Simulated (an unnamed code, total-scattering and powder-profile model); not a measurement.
**ZnCr2As2: G(r) from the structure**

Space group P-3m1 (no. 164), a = 4.4259 Å, c = 4.9916 Å.

```csv
site,atom,x,y,z
2d,As,2/3,1/3,0.3044
1a,Zn,0,0,0
2d,Cr,2/3,1/3,0.8090
```

A made-up structure: cell and coordinates come from a PBE relaxation of a made-up starting structure.

Simulated PDF in the usual small-box form: Gaussian pair peaks weighted by bi bj/⟨b⟩² (atomic numbers for X-rays), the baseline −4πρ₀r, resolution damping and a Fourier cut at Qmax. Settings: neutron weights, Uiso As 0.0084, Zn 0.0078, Cr 0.0096 Å², Qmax 35 Å⁻¹, Qdamp 0.006 Å⁻¹, Qbroad 0.01 Å⁻¹, δ₂ 2.5 Å², r up to 8.0 Å.

Q: Where are the maxima of G(r), and which pairs make the first ones?

| maximum (Å) | G (Å⁻²) | heaviest pairs near it |
| --- | --- | --- |
| 2.63 | 3.6 | As–Cr 2.473 to 2.617 Å, 5 per As on average; Zn–Cr 2.727 Å, 6 per Zn on average |
| 2.98 | 2.4 | As–Zn 2.973 Å, 3 per As on average |

Weights bi bj/⟨b⟩² an atom pair: As–As 1.59, As–Zn 1.37, As–Cr 0.88, Zn–Zn 1.18, Zn–Cr 0.76, Cr–Cr 0.48.

Maxima of clear prominence from the shortest distance on, r in Å (G in Å⁻²): 2.63 (3.6), 2.98 (2.4), 4.39 (3.4), 5.10 (6.0), 6.12 (-1.4), 6.76 (5.8), 7.58 (1.9).

r in Å, G in Å⁻²: 0.90 -0.7, 1.00 -0.7, 1.10 -0.8, 1.20 -0.9, 1.30 -1.0, 1.40 -1.0, 1.50 -1.1, 1.60 -1.2, 1.70 -1.3, 1.80 -1.3, 1.90 -1.4, 2.00 -1.5, 2.10 -1.6, 2.20 -1.6, 2.30 -1.3, 2.40 0.0, 2.50 2.2, 2.60 3.6, 2.70 3.1, 2.80 1.8, 2.90 2.0, 3.00 2.4, 3.10 1.5, 3.20 0.7, 3.30 -0.4, 3.40 -1.8, 3.50 -2.5, 3.60 -2.6, 3.70 -2.6, 3.80 -2.1, 3.90 -1.2, 4.00 -0.9, 4.10 -1.1, 4.20 -0.2, 4.30 2.2, 4.40 3.3, 4.50 1.4, 4.60 -1.1, 4.70 -1.9, 4.80 -1.3, 4.90 0.7, 5.00 4.1, 5.10 6.0, 5.20 4.4, 5.30 1.7, 5.40 -0.2, 5.50 -1.8, 5.60 -3.1, 5.70 -3.8, 5.80 -3.5, 5.90 -2.8, 6.00 -1.9, 6.10 -1.4, 6.20 -1.7, 6.30 -2.5, 6.40 -2.3, 6.50 -0.2, 6.60 3.1, 6.70 5.5, 6.80 5.7, 6.90 4.7, 7.00 2.6, 7.10 -0.6, 7.20 -2.7, 7.30 -2.3, 7.40 -0.4, 7.50 1.4, 7.60 1.9, 7.70 0.7, 7.80 -0.8, 7.90 -1.0, 8.00 -0.4

The run (unnamed code, cell relaxation, PBE, spin-polarised, ZnCr2As2, 5 atoms, k-mesh 8×8×4, cutoff 420 eV) took 98 s on 4 threads of Arm Neoverse V2, shared host.

[Logs are printed without paths, hosts, clocks, repeated set-up lines and the standing remarks that a program may print on its own settings, such as how far it seeks lower states.]

[A formula made up here can match a known compound.]
